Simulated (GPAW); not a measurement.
An input for GPAW 26.7.0 (P (puckered monolayer)):

```python
import json
import numpy as np
from gpaw.mpi import world
from gpaw.response.g0w0 import G0W0

gw = G0W0('full.gpw',
    filename='gw',
    kpts=[0],
    bands=(8, 12),
    ecut=48,
    nbands=140,
    truncation='2D',
    integrate_gamma='sphere',
    q0_correction=True,
    frequencies={'type': 'nonlinear', 'domega0': 0.15, 'omega2': 15.0},
    eta=0.1,
    nblocksmax=True)
gw.calculate()
res = {mode: {k: v for k, v in r.items() if k != 'sigma_eskwn'}
       for mode, r in gw.all_results.items()}

if world.rank == 0:
    with open('result.json', 'w') as f:
        json.dump(res, f, default=lambda x: x.tolist())
```

```sh
mpirun -n 4 gpaw python run.py
```

The stored states that it reads are on a 4×6×1 mesh. The cell holds 4 atoms: 4 P. Cell: a = 4.363 Å, b = 3.278 Å, c = 13.000 Å, α = 90.0°, β = 90.0°, γ = 90.0°. Vacuum lies along c.

How long will it take on 4 MPI ranks of Arm Neoverse V1, shared host, and how much memory?

It took 53 s; on shared hardware allow 27 s to 1.8 min. Peak host memory was 1.2 GiB.

The screening grows as filled bands × empty bands × pairs of k points, times the square of the screening basis for the matrix.

[Paths, hosts, dates, memory and timing lines, banners, echoed tables and standing remarks are left out of the program output.]

[Logs are printed without paths, hosts, clocks, repeated set-up lines and the standing remarks that a program may print on its own settings, such as how far it seeks lower states.]

[Runs of the session that timed out or met a known fault of the program may be left out.]

[Hosts, paths, dates, database ids (printed as entryN), source tags and the programs' standing remarks are cut or masked in the printed files.]
